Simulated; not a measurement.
# Offsets and T(E) for GaN/MgO, part 6 of 6

Wanted: offsets, T(E) and decay with thickness for GaN/MgO. The lead is GaN rock salt(001) and the layer set into it MgO rock salt(001), on a common net of side 3.019 Å (+0.0 % and +0.5 % against typed lattice constants near PBE's). Layer spacings come from each crystal relaxed along the normal on that net, and the joins take the mean spacing. The first steps treat the bulk crystals alone.

PBE DFT, plane waves, PAW files (the session's first sound run).

So far. Step 12 (Aligning the bands): The valence offset is -2.43 eV. Inside the windows the averaged potential varies by 0.0021 eV at most, within the program's limit of 0.03 eV. By hand: the valence edge lies +6.462 eV from the mean potential in the first crystal and +4.840 eV in the second, and the means differ by -0.811 eV across the join, so the offset is (+4.840) − (+6.462) + (-0.811) = -2.433 eV. Step 14 (Relaxing the interfaces): The largest force component on a free atom ends at 0.012 eV/Å.

### 15. T(E) with relaxed joins, stack GaN 8 / MgO 7, barrier thickness 14.86 Å

This step: PBE DFT, plane waves, PAW files; ballistic transmission by layer matching, the first crystal as both leads.

T(E) again on the relaxed positions.

Input file input.yaml:

```yaml
crystal:
  lattice:
    - [3.019, 0.0, 0.0]
    - [0.0, 3.019, 0.0]
    - [1.5095, 1.5095, 31.9166624063]
  atoms:
    - { symbol: "N", position: [-0.0003865148, -0.0003865148, 0.0007721825] }
    - { symbol: Ga, position: [0.4994028748, 0.4994028748, 0.0011935808] }
    - { symbol: "N", position: [0.4665807531, 0.4665807531, 0.0668384939] }
    - { symbol: Ga, position: [-0.0334192469, -0.0334192469, 0.0668384939] }
    - { symbol: "N", position: [-0.0668384939, -0.0668384939, 0.1336769877] }
    - { symbol: Ga, position: [0.4331615061, 0.4331615061, 0.1336769877] }
    - { symbol: "N", position: [0.3997422592, 0.3997422592, 0.2005154816] }
    - { symbol: Ga, position: [-0.1002577408, -0.1002577408, 0.2005154816] }
    - { symbol: "N", position: [-0.1336769877, -0.1336769877, 0.2673539755] }
    - { symbol: Ga, position: [0.3663230123, 0.3663230123, 0.2673539755] }
    - { symbol: "N", position: [0.3329037653, 0.3329037653, 0.3341924693] }
    - { symbol: Ga, position: [-0.1670962347, -0.1670962347, 0.3341924693] }
    - { symbol: "N", position: [-0.2005154816, -0.2005154816, 0.4010309632] }
    - { symbol: Ga, position: [0.2994845184, 0.2994845184, 0.4010309632] }
    - { symbol: "N", position: [0.2664517862, 0.2664517862, 0.4670972746] }
    - { symbol: Ga, position: [-0.2333376033, -0.2333376033, 0.4666758763] }
    - { symbol: O, position: [-0.2676728842, -0.2676728842, 0.5353475332] }
    - { symbol: Mg, position: [0.2326658998, 0.2326658998, 0.5346697148] }
    - { symbol: O, position: [0.1992898809, 0.1992898809, 0.6014213514] }
    - { symbol: Mg, position: [-0.300781712, -0.300781712, 0.6015645118] }
    - { symbol: O, position: [-0.3338607268, -0.3338607268, 0.6677219459] }
    - { symbol: Mg, position: [0.1661498982, 0.1661498982, 0.6677007022] }
    - { symbol: O, position: [0.1330326357, 0.1330326357, 0.7339347285] }
    - { symbol: Mg, position: [-0.3669673643, -0.3669673643, 0.7339347285] }
    - { symbol: O, position: [-0.4000740018, -0.4000740018, 0.8001475112] }
    - { symbol: Mg, position: [0.0999153733, 0.0999153733, 0.8001687549] }
    - { symbol: O, position: [0.0667753906, 0.0667753906, 0.8664481056] }
    - { symbol: Mg, position: [-0.4331530165, -0.4331530165, 0.8663049453] }
    - { symbol: O, position: [-0.4662618443, -0.4662618443, 0.9325219239] }
    - { symbol: Mg, position: [0.0333993716, 0.0333993716, 0.9331997422] }
kpoints:
  mp_grid: { grid: [8, 8, 1] }
scf:
  occupations: { method: fermi_dirac, width: 0.02585 }
  max_iter: 120
hamiltonian:
  xc: pbe
output:
  eigenvalues: true
  dos: null
  transmission:
    leads: [[6, 8]]
    kpoints: [[0.0, 0.0], [0.1745, 0.1745]]
    e_range: [-1.7, 2.2]
    de: 0.05
  write_potential: true
  write_density: true
  volumetric_format: npy
checkpoint:
  write: relaxed.run
  compress: false
  write_wavefunctions: false
```

Command:

```console
$ dft run input.yaml --threads 4 --pin off --max-ram 10240MiB --backend cpu --events-out ev --progress --plain --runs-dir out
```

Numbers of over 12 decimals in the logs are rounded to 6 here.

The log of the run:

```text
Warning: the atoms were moved onto the symmetric positions of the space group found under crystal.symmetry.tolerance 1.0e-5 (fractional; no operation is sought that the atoms, as they stand in a round, miss by more than twice it, and no atom is moved by as much as it), and the run uses the moved positions. Before a round's move an operation carried an atom to 7.53e-6 Å from where it should land, the largest such dist [...]
[...]
Crystal: 30 atoms, lattice volume = 290.900 Å³
Basis set: ecut = 420 eV, 5591 PW (Γ)
Bands: 158, of which v1, the nominal top of the filled ones, is band 128 counted from 1 (127 counted from 0)
Symmetry: 4 space group operations
k-points: 21 of 64
[...]
SCF iter   1: F=—  HF=-50794.473319 eV  |F-HF|=—  |Δ(HF+E_count)|=         —  Δρ=2.22e-3  dr2=8.65e-2  ethr=1.77e-3  ⟨swp⟩=6.5  Hψ=13690  notcnv=0  defer=75
[...]
SCF iter   9: F=-50794.460293 eV  HF=-50794.460293 eV  |F-HF|=4.65e-8  |Δ(HF+E_count)|=   5.39e-7  Δρ=5.71e-6  dr2=9.03e-8  ethr=3.91e-11  ⟨swp⟩=9.4  Hψ=16021  notcnv=0
SCF 1 converged in 9 iterations: F = -50794.460293 eV  dr2 = 9.03e-8
[...]
transmission: 11 of 88 steps passed
transmission: 19 of 88 steps passed
[...]
transmission: 88 of 88 steps passed
SCF converged after 9 iterations
Free energy (F): -50794.460293 eV
[...]
Internal energy: -50794.460293 eV  (E = F + TS)
E sigma→0 (E₀):  -50794.460293 eV
Entropy (-TS):   -0.000000 eV (-0.000 meV/atom)
Fermi energy:    11.623539 eV
[...]
--- Band table (eV; the first three rows and the last of 21) ---
  k-point 0: bands = [... 124 lower, 10.5407, 10.5407, 10.7387, 10.7387, 11.9404, 12.5920, 13.2576, 13.3769, ... 26 higher]
  k-point 1: bands = [... 124 lower, 10.6771, 10.7336, 10.7693, 10.8624, 12.9252, 13.4673, 14.0970, 14.1896, ... 26 higher]
  k-point 2: bands = [... 124 lower, 10.8001, 10.8346, 10.9953, 11.1363, 14.4378, 14.8615, 15.3235, 15.5594, ... 26 higher]
  k-point 20: bands = [... 124 lower, 8.2560, 8.2630, 8.5209, 8.5216, 12.0318, 12.0319, 13.0172, 13.0173, ... 26 higher]
--- Transmission ---
  basis      : 81 plane waves across, 44 finite elements along
  points     : 2, as listed
[...]
channels       : 0.000000e0 a spin
[...]
slowest decay  : 0.0931 /Å at (0.0000, 0.0000)
  junction   : crystal 0 to crystal 0, 8.16 to 37.95 Å
    transmission   : 0.000000e0 a spin
[...]
```

It took 8.6 s on 4 threads of AMD EPYC 9R45, shared host; peak memory 1.6 GiB; 33 s of CPU time.

Numbers from this step:

| Quantity | Value |
| --- | --- |
| free energy | -50794.4603 eV |
| Fermi energy | 11.62 eV |
| potential step in the lower lead | 4.7 meV |

One spin. The transmission, mean over the listed wavevectors by energy, zero at the Fermi level:

```
energy (eV)  transmission, mean over the listed wavevectors
      -1.70                                         0.00251
      -1.60                                         0.00168
      -1.50                                         0.00113
      -1.40                                          7.6e-4
      -1.30                                          5.0e-4
      -1.15                                          2.6e-4
      -1.05                                          1.5e-4
      -0.95                                          7.2e-5
      -0.85                                          1.2e-5
      -0.75                                          1.6e-9
      -0.65                                         8.4e-10
      -0.55                                         4.0e-10
      -0.45                                         1.5e-10
      -0.35                                         1.8e-11
      -0.20                                               0
      -0.10                                               0
       0.00                                               0
       0.10                                         3.0e-13
       0.20                                         6.2e-13
       0.30                                         6.7e-11
       0.40                                         8.9e-10
       0.50                                          5.6e-9
       0.60                                          2.5e-8
       0.70                                          9.0e-8
       0.85                                          5.3e-7
       0.95                                          1.6e-6
       1.05                                          5.1e-6
       1.15                                          1.7e-5
       1.25                                          6.3e-5
       1.35                                          2.9e-4
       1.45                                         0.00202
       1.55                                          0.0384
       1.65                                          0.0162
       1.80                                          0.0155
       1.90                                          0.0182
       2.00                                          0.0237
       2.10                                          0.0335
       2.20                                          0.0518
```

At the listed wavevectors the lead's channels close after -0.35 eV and open again at +0.10 eV (grid energies). At +0.30 eV, 0.2 eV over the upper of these grid energies, the mean transmission is 6.7e-11, and at -0.55 eV it is 4.0e-10. In the worse lead the potential repeats within 4.7 meV, which the program lets pass.

### 16. Band offsets on the relaxed joins

This step: Band offsets by the line-up of averaged potentials, PBE DFT, plane waves, PAW files.

The spacings at the joins set the interface dipole, so the alignment is repeated on the relaxed stack.

Input file align.yaml:

```yaml
offset:
  left: { bulk: { run: GaN.run }, window: [5.864, 10.13], period: 2.1333 }
  right: { bulk: { run: MgO.run }, window: [21.837, 26.08], period: 2.1215 }
  interface: { run: relaxed.run, axis: 3 }
```

Command:

```console
$ dft align-bands align.yaml -- --threads 4 --pin off
```

The log of the run:

```text
valence offset -2.029 eV, conduction offset +1.983 eV (right less left)
[...]
line-up -0.4071 eV
  of the cell's run: the potential's macroscopic average varies by 0.0626 eV from 21.837 to 26.080 Å, more than 0.03 eV: the crystal is too thin there to have an interior, or the window reaches out of it, or the period is not the layers'
```

Elapsed: 0.06 s, on 4 threads.

Numbers from this step:

| Quantity | Value |
| --- | --- |
| valence-band offset | -2.029 eV |
| conduction-band offset | 1.983 eV |
| line-up of the mean potentials | -0.4071 eV |
| climb of the potential across the left window | -0.003339 eV |
| climb of the potential across the right window | -0.006918 eV |

The valence offset is -2.03 eV. The program warns that the averaged potential varies by up to 0.063 eV inside a window, over its limit of 0.03 eV, so these middles are not quite bulk-like. By hand: the valence edge lies +6.462 eV from the mean potential in the first crystal and +4.840 eV in the second, and the means differ by -0.407 eV across the join, so the offset is (+4.840) − (+6.462) + (-0.407) = -2.029 eV.

### 17. A check of the settings

This step: PBE DFT, plane waves, PAW files; ballistic transmission by layer matching, the first crystal as both leads; changed: scf.eigensolver.kind = "davidson", scf.initial_density.chi_scale = 0.3.

System of this step: GaN (8) / MgO (1). The cell holds 18 atoms: 8 N, 8 Ga, 1 O and 1 Mg. Cell: a = 3.019 Å, b = 3.019 Å, c = 19.306 Å, α = 85.5°, β = 85.5°, γ = 90.0°. Regions: 0: GaN, 16 atoms (8 N and 8 Ga); 1: MgO, 2 atoms (1 O and 1 Mg). The structure's axis is c.

This run repeats an earlier one, its twin (the barrier run, GaN 8 / MgO 1), with two settings changed (scf.eigensolver.kind, scf.initial_density.chi_scale; files written aside). It is meant to test whether the numerical route changes the result or only the time. Where the input is shown as a difference, that is against the step before, not the twin.

Input file input.yaml:

```yaml
crystal:
  lattice:
    - [3.019, 0.0, 0.0]
    - [0.0, 3.019, 0.0]
    - [1.5095, 1.5095, 19.1876030489]
  atoms:
    - { symbol: "N", position: [0.0, 0.0, 0.0] }
    - { symbol: Ga, position: [0.5, 0.5, 0.0] }
    - { symbol: "N", position: [0.4444104186, 0.4444104186, 0.1111791629] }
    - { symbol: Ga, position: [-0.0555895814, -0.0555895814, 0.1111791629] }
    - { symbol: "N", position: [-0.1111791629, -0.1111791629, 0.2223583257] }
    - { symbol: Ga, position: [0.3888208371, 0.3888208371, 0.2223583257] }
    - { symbol: "N", position: [0.3332312557, 0.3332312557, 0.3335374886] }
    - { symbol: Ga, position: [-0.1667687443, -0.1667687443, 0.3335374886] }
    - { symbol: "N", position: [-0.2223583257, -0.2223583257, 0.4447166515] }
    - { symbol: Ga, position: [0.2776416743, 0.2776416743, 0.4447166515] }
    - { symbol: "N", position: [0.2220520928, 0.2220520928, 0.5558958144] }
    - { symbol: Ga, position: [-0.2779479072, -0.2779479072, 0.5558958144] }
    - { symbol: "N", position: [-0.3335374886, -0.3335374886, 0.6670749772] }
    - { symbol: Ga, position: [0.1664625114, 0.1664625114, 0.6670749772] }
    - { symbol: "N", position: [0.1108729299, 0.1108729299, 0.7782541401] }
    - { symbol: Ga, position: [-0.3891270701, -0.3891270701, 0.7782541401] }
    - { symbol: O, position: [-0.444563535, -0.444563535, 0.8891270701] }
    - { symbol: Mg, position: [0.055436465, 0.055436465, 0.8891270701] }
kpoints:
  mp_grid: { grid: [8, 8, 1] }
scf:
  occupations: { method: fermi_dirac, width: 0.02585 }
  max_iter: 120
  eigensolver: { kind: davidson }
  initial_density: { chi_scale: 0.3 }
hamiltonian:
  xc: pbe
output:
  eigenvalues: true
  transmission:
    leads: [[6, 8]]
    kpoints: [[0.0, 0.0], [0.1745, 0.1745]]
    e_range: [-1.7, 2.2]
    de: 0.05
  write_potential: true
  write_density: true
  volumetric_format: npy
```

Command:

```console
$ dft run input.yaml --threads 4 --pin off --max-ram 10240MiB --backend cpu --events-out ev --progress --plain --runs-dir out
```

The log of the run:

```text
[...]
Crystal: 18 atoms, lattice volume = 174.883 Å³
Basis set: ecut = 420 eV, 3333 PW (Γ)
Bands: 98, of which v1, the nominal top of the filled ones, is band 80 counted from 1 (79 counted from 0)
Symmetry: 4 space group operations
k-points: 21 of 64
[...]
SCF iter   1: F=—  HF=-35918.472507 eV  |F-HF|=—  |Δ(HF+E_count)|=         —  Δρ=3.35e-1  dr2=2.66e3  ethr=1.00e-1  ⟨swp⟩=5.4  Hψ=6055  notcnv=0
[...]
SCF iter  21: F=-35829.578300 eV  HF=-35829.578300 eV  |F-HF|=2.33e-8  |Δ(HF+E_count)|=   7.50e-8  Δρ=3.87e-6  dr2=4.34e-8  ethr=9.99e-11  ⟨swp⟩=4.1  Hψ=4910  notcnv=0  defer=2
SCF 1 converged in 21 iterations: F = -35829.578300 eV  dr2 = 4.34e-8
[...]
transmission: 7 of 48 steps passed
transmission: 11 of 48 steps passed
[...]
transmission: 48 of 48 steps passed
SCF converged after 21 iterations
Free energy (F): -35829.578300 eV
[...]
Internal energy: -35829.578245 eV  (E = F + TS)
E sigma→0 (E₀):  -35829.578272 eV
Entropy (-TS):   -0.000055 eV (-0.003 meV/atom)
Fermi energy:    12.537822 eV
[...]
--- Band table (eV; the first three rows and the last of 21) ---
  k-point 0: bands = [... 76 lower, 11.5847, 11.7256, 11.8310, 11.8310, 13.0358, 13.4924, 14.1775, 14.7828, ... 14 higher]
  k-point 1: bands = [... 76 lower, 11.7290, 11.8336, 11.8754, 11.9535, 14.0219, 14.4261, 15.1406, 15.4606, ... 14 higher]
  k-point 2: bands = [... 76 lower, 11.8621, 11.9204, 12.0636, 12.2263, 15.5329, 15.8398, 16.4253, 16.7157, ... 14 higher]
  k-point 20: bands = [... 76 lower, 9.2795, 9.3730, 9.4959, 9.6681, 12.6763, 13.2719, 13.7666, 14.3895, ... 14 higher]
--- Transmission ---
  basis      : 81 plane waves across, 24 finite elements along
  points     : 2, as listed
[...]
channels       : 0.000000e0 a spin
[...]
slowest decay  : 0.1325 /Å at (0.1745, 0.1745)
  junction   : crystal 0 to crystal 0, 8.16 to 25.22 Å
    transmission   : 0.000000e0 a spin
[...]
```

Elapsed: 6.7 s, on 4 threads; peak memory 0.88 GiB.

This step gave:

```yaml
free_energy: -35829.5783 eV
fermi_energy: 12.54 eV
potential_step_in_the_lower_lead: 2.3 meV
```

One spin. Transmission, mean over the listed wavevectors against energy, zero at the Fermi level:

```
energy (eV)  transmission, mean over the listed wavevectors
     -1.600                                            1.06
     -1.400                                           0.664
     -1.250                                           0.644
     -1.200                                           0.641
     -1.000                                           0.565
     -0.800                                           0.397
     -0.600                                           0.119
     -0.400                                          0.0772
     -0.200                                          0.0184
      0.000                                               0
      0.200                                               0
      0.400                                         0.00517
      0.600                                          0.0165
      0.800                                          0.0377
      1.000                                          0.0811
      1.200                                           0.182
      1.400                                           0.407
      1.500                                           0.499
      1.600                                           0.429
      1.800                                           0.398
      2.000                                           0.503
      2.200                                           0.518
```

The mean transmission between -1.70 and +2.20 eV is 0.306 against 0.306 in the twin: no change within 1 %, at 2.0 times the CPU time.

### 18. Results

```json
{
  "valence-band offset (barrier less lead)": "-2.43 eV",
  "conduction-band offset (barrier less lead)": "1.58 eV",
  "valence-band offset, relaxed joins": "-2.03 eV",
  "conduction-band offset, relaxed joins": "1.98 eV"
}
```

What this shows: On joins as laid the valence offset is -2.43 eV and the conduction offset +1.58 eV. The second crystal's gap straddles the lead's (type I), so it is a barrier for electrons and for holes. The offsets join the lowest edges, whatever their valley, so carriers of one wavevector can meet a higher barrier. On relaxed joins the offsets are -2.03 and +1.98 eV, of the same type. A semilocal functional narrows gaps, and that error enters the offsets. The transmission is the mean over the listed wavevectors alone, without spin-orbit coupling.

[Logs are printed without paths, hosts, clocks, repeated set-up lines and the standing remarks that a program may print on its own settings, such as how far it seeks lower states.]

[Hosts, paths, dates, database ids (printed as entryN), source tags and the programs' standing remarks are cut or masked in the printed files.]
